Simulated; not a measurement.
# One crystal, many levels of theory: GeH (hydrogen-terminated (111) film, 2 layers)

What gap does each level of theory give for GeH (hydrogen-terminated (111) film, 2 layers), and in what time?

Main program and level: unnamed code; density functionals, hybrids and G0W0, plane waves, PAW.

Most raw output is cut from this account.

### Step 1. The starting structure

The cell holds 4 atoms: 2 Ge and 2 H. Cell: a = 4.001 Å, b = 4.001 Å, c = 30.900 Å, α = 90.0°, β = 90.0°, γ = 60.0°. It derives from Ge. Vacuum lies along c.

The structure was relaxed with PBEsol (ions only). The runs that relaxed it are not among those shown. The Coulomb interaction is cut off across the vacuum.

The logs state that the PAW files were generated under PBE.

### Step 2. PBEsol on the 6×6×1 mesh

Levels along a band path and on the mesh show where this functional puts the band edges.

This step: DFT, PBEsol, plane waves, PAW; PAW set soft_1.

input.yaml reads:

```yaml
crystal:
  lattice:
    - [4.000810168, 0.0, 0.0]
    - [2.000405084, 3.4648032412, 0.0]
    - [0.0, 0.0, 30.9]
  atoms:
    - { symbol: Ge, position: [0.6666666667, 0.6666666667, 0.4880669943] }
    - { symbol: Ge, position: [0.0, 1.0, 0.5119330057] }
    - { symbol: H, position: [0.6666666667, 0.6666666667, 0.4380182977] }
    - { symbol: H, position: [0.0, 1.0, 0.5619817023] }
  periodic: [true, true, false]
kpoints:
  mp_grid: { grid: [6, 6, 1] }
  band_path:
    path:
      - [0, 0, 0]
      - [0.5, 0, 0]
      - [0.6666666666667, 0.3333333333333, 0]
      - [0, 0, 0]
    npoints: 10
hamiltonian:
  xc: pbesol
  pseudopotentials: { kind: paw, paw: { folder: soft_1 }, xc_functional: pbe }
scf:
  occupations: { method: fermi_dirac, width: 0.02 }
  n_extra_bands: 5
output:
  eigenvalues: true
  forces: true
  stress: true
  write_density: true
  write_potential: true
  elf: true
  volumetric_format: npy
```

Command:

```sh
> dft run input.yaml --threads 3 --pin off --max-ram 92160MiB --backend cuda --events-out ev --progress --plain --runs-dir out --devices 1 --max-vram 13GiB
```

The job ended after 12 s (1 × NVIDIA H100 80GB HBM3 (shared by 6 runs) with 3 threads of AMD EPYC 7R13 (Zen 3), shared host; peak memory 1 GiB; 5.6 s of CPU time).

This step gave:

| Quantity | Value |
| --- | --- |
| filled bands | 15 |
| gap | 1.226 eV |
| valence top at | Γ |
| conduction bottom at | Γ |
| least direct gap | 1.226 eV |
| cell height | 30.9 Å |
| thickness between outer atoms | 3.830 Å |
| ionisation potential (top face) | 4.844 eV |
| electron affinity (top face) | 3.617 eV |

Over mesh and path the gap is 1.226 eV, direct, at k = Γ. The program's warnings for this run: xc potential rough in thin density.

### Step 3. PBEsol+SOC on the 6×6×1 mesh

This run has two-component orbitals with spin-orbit coupling.

This step: DFT, PBEsol with spin-orbit coupling, plane waves, PAW; PAW set soft_1.

input.yaml reads:

```yaml
crystal:
  lattice:
    - [4.000810168, 0.0, 0.0]
    - [2.000405084, 3.4648032412, 0.0]
    - [0.0, 0.0, 30.9]
  atoms:
    - { symbol: Ge, position: [0.6666666667, 0.6666666667, 0.4880669943] }
    - { symbol: Ge, position: [0.0, 1.0, 0.5119330057] }
    - { symbol: H, position: [0.6666666667, 0.6666666667, 0.4380182977] }
    - { symbol: H, position: [0.0, 1.0, 0.5619817023] }
  periodic: [true, true, false]
kpoints:
  mp_grid: { grid: [6, 6, 1] }
  band_path:
    path: [[0.0, 0.0, 0.0], [0.5, 0.0, 0.0], [0.6666666667, 0.3333333333, 0.0]]
    npoints: 1
hamiltonian:
  xc: pbesol
  pseudopotentials: { kind: paw_fr, paw: { folder: soft_1 }, xc_functional: pbe }
scf:
  occupations: { method: fermi_dirac, width: 0.02 }
  n_extra_bands: 10
magnetization:
  noncollinear: true
  spin_orbit: true
output:
  eigenvalues: true
  forces: true
  stress: true
```

The job ended after 12 s (1 × NVIDIA H100 80GB HBM3 (shared by 6 runs) with 3 threads; peak memory 1 GiB).

Numbers from this step:

```yaml
gap: 1.130 eV
valence_top_at: Γ
conduction_bottom_at: Γ
least_direct_gap: 1.130 eV
cell_height: 30.9 Å
thickness_between_outer_atoms: 3.830 Å
ionisation_potential_top_face: 4.746 eV
electron_affinity_top_face: 3.616 eV
```

Over mesh and listed points the gap is 1.130 eV, direct, at k = Γ. PBEsol+SOC against PBEsol: 1.130 − 1.226 = −0.096 eV, with the same mesh, set of files (read in its fully relativistic form for the spin-orbit run) and cutoff, and both edges at the same k points. The spin-orbit run sees mesh and listed points alone, so its gap is an upper bound: the coupling can move an edge off these points, and the change over the zone, its sign included where it is small, is not known.

### Step 4. HSE06 on the 6×6×1 mesh

HSE06 mixes in a quarter of exact exchange at short range.

This step: DFT, HSE06, plane waves, PAW; PAW set soft_1.

input.yaml, the sections that differ from step 3:

```yaml
hamiltonian:
  xc: hse06
  pseudopotentials: { kind: paw, paw: { folder: soft_1 } }
scf:
  occupations: { method: fixed }
  n_extra_bands: 5
output:
  eigenvalues: true
# crystal, kpoints: as in step 3
# magnetization: removed
```

The job ended after 34 s (1 × NVIDIA H100 80GB HBM3 (shared by 6 runs) with 3 threads; peak memory 1.4 GiB; 33 s of CPU time).

Numbers from this step:

| Item | Value |
| --- | --- |
| gap | 2.025 eV |
| valence top at | Γ |
| conduction bottom at | Γ |
| least direct gap | 2.025 eV |
| ionisation potential (top face) | 5.241 eV |
| electron affinity (top face) | 3.216 eV |
| exact-exchange fraction | 0.25 |

Over mesh and listed points the gap is 2.025 eV, direct, at k = Γ. HSE06 against PBEsol: 2.025 − 1.226 = +0.799 eV, with the same mesh, files and cutoff, and both edges at the same k points.

### Step 5. G0W0@PBEsol, 6×6×1 mesh, 631 empty bands, screening to 75 eV, PAW set soft_1 files

G0W0 replaces the xc potential by a self-energy built once from the orbitals of the start. Levels are corrected in the window of bands that the input names, at points of the mesh.

This step: G0W0 on PBEsol, plane waves, PAW; PAW set soft_1.

input.yaml, as its differences from that of step 4:

```diff
@@ -13,12 +13,13 @@
   mp_grid: { grid: [6, 6, 1] }
-  band_path:
-    path: [[0.0, 0.0, 0.0], [0.5, 0.0, 0.0], [0.6666666667, 0.3333333333, 0.0]]
-    npoints: 1
 hamiltonian:
-  xc: hse06
-  pseudopotentials: { kind: paw, paw: { folder: soft_1 } }
+  xc: pbesol
+  pseudopotentials: { kind: paw, paw: { folder: soft_1 }, xc_functional: pbe }
 scf:
   occupations: { method: fixed }
-  n_extra_bands: 5
-output:
-  eigenvalues: true
+  convergence: { dr2_threshold: 1.0e-10 }
+gw:
+  n_empty_bands: 631
+  ecut_chi: 75.0
+  qp_bands: [v2, c2]
+  qp_kpoints: band_edges
+  screening: { model: contour_deformation }
```

The job ended after 37 s (1 × NVIDIA H100 80GB HBM3 (shared by 6 runs) with 3 threads; peak memory 2.3 GiB; 45 s of CPU time).

Numbers from this step:

* bands summed: 646
* plane waves in the screening matrix: 613
* G0W0 gap over the corrected points: 2.319 eV
* k of the valence top: 0, 0, 0
* k of the conduction bottom: 0, 0, 0
* starting gap on the mesh: 1.226 eV
* Z at the valence top: 0.7018
* Z at the conduction bottom: 0.7115
* least direct G0W0 gap over the corrected points: 2.319 eV

Over 5 of 7 irreducible mesh points the G0W0 gap is 2.319 eV, direct, at k = Γ. The PBEsol gap of this run on the mesh is 1.226 eV. The two states that bound the G0W0 gap lie that far apart at the start, so the correction of the gap is 2.319 − 1.226 = +1.093 eV. The program marks 3 of the 20 corrected levels as in doubt (energies apart), neither edge state among them.

### Step 6. All levels together

Each gap is the least one over the points named; times are wall times on shared hosts, not benchmarks. A G0W0 time includes the run's own self-consistent start. Runs with listed points see these and the mesh alone, so an edge that moves elsewhere is missed. Rows marked * are further runs, not shown as steps, whose inputs differ from the G0W0 step on the same start in the columns given; solver thresholds can differ too. Rows marked ? have an edge level that the program doubts.

| level | mesh | files, cutoff | bands summed, screening | points | gap (eV) | valence top | conduction bottom | least direct gap (eV) | time |
| --- | --- | --- | --- | --- | --- | --- | --- | --- | --- |
| PBEsol | 6×6×1 | soft_1 PAW, 420 eV | - | mesh and path | 1.226 | Γ | Γ | 1.226 | 12 s |
| PBEsol+SOC | 6×6×1 | soft_1 PAW, 420 eV | - | mesh and listed points | 1.130 | Γ | Γ | 1.130 | 12 s |
| HSE06 | 6×6×1 | soft_1 PAW, 420 eV | - | mesh and listed points | 2.025 | Γ | Γ | 2.025 | 34 s |
| G0W0@PBEsol*? | 6×6×1 | soft_1 PAW, 420 eV | 270, 41 eV | 5 of 7 irreducible mesh points | 2.224 | Γ | Γ | 2.224 | 23 s |
| G0W0@PBEsol | 6×6×1 | soft_1 PAW, 420 eV | 646, 75 eV | 5 of 7 irreducible mesh points | 2.319 | Γ | Γ | 2.319 | 37 s |

### Step 7. Outcome

| Property | Result |
| --- | --- |
| PBEsol, over mesh and path | 1.226 eV |
| PBEsol+SOC, over mesh and listed points | 1.130 eV |
| HSE06, over mesh and listed points | 2.025 eV |
| G0W0@PBEsol (646 bands, 6×6×1), over 5 of 7 irreducible mesh points | 2.319 eV |
| known limits | finite bands, screening cutoff and k mesh; no spin-orbit coupling in G0W0 |

**Reading.** The rows run from 1.130 eV (PBEsol+SOC) to 2.319 eV (G0W0@PBEsol (646 bands, 6×6×1)). They differ in bands and screening cutoff of G0W0 and the points over which the gap was sought as well as in level, so only pairs that share these are like for like. PBEsol+SOC against PBEsol: 1.130 − 1.226 = −0.096 eV, with the same mesh, set of files (read in its fully relativistic form for the spin-orbit run) and cutoff, and both edges at the same k points. The spin-orbit run sees mesh and listed points alone, so its gap is an upper bound: the coupling can move an edge off these points, and the change over the zone, its sign included where it is small, is not known. HSE06 against PBEsol: 2.025 − 1.226 = +0.799 eV, with the same mesh, files and cutoff, and both edges at the same k points. G0W0@PBEsol (646 bands, 6×6×1) moves the gap of its own start on the mesh by 2.319 − 1.226 = +1.093 eV, between the same two levels. Both edges that PBEsol shows over mesh and path lie at k points where levels were corrected. Levels at other points were not corrected, so a lower G0W0 gap elsewhere in the zone is not ruled out. What spin-orbit coupling does to the G0W0 levels was not computed, so no sum with the G0W0 gap is formed. For G0W0@PBEsol: from 270 bands and 41 eV to 646 bands and 75 eV the gap moves by 2.319 − 2.224 = +0.095 eV; bands and screening cutoff rise together, so their parts are not told apart. Two runs can't test a law of convergence, so the limit is not known. For G0W0@PBEsol (646 bands, 6×6×1): the program marks 3 of the 20 corrected levels as in doubt (energies apart), neither edge state among them. The G0W0 runs are scalar-relativistic. No pair of G0W0 runs that differ in the mesh alone is shown (6×6×1 is a supercell whose nearest images lie 24 Å apart), so the error from the mesh is not known here. G0W0 is shown with one set of atomic data (soft_1 PAW), so the error from the files is not known here.

[Paths, hosts, dates, memory and timing lines, banners, echoed tables and standing remarks are left out of the program output.]

[Logs are printed without paths, hosts, clocks, repeated set-up lines and the standing remarks that a program may print on its own settings, such as how far it seeks lower states.]

[Runs of the session that timed out or met a known fault of the program may be left out.]

[Cells called generated may have been cut or substituted from an entry of the Crystallography Open Database or the Materials Project.]

[Hosts, paths, dates, database ids (printed as entryN), source tags and the programs' standing remarks are cut or masked in the printed files.]
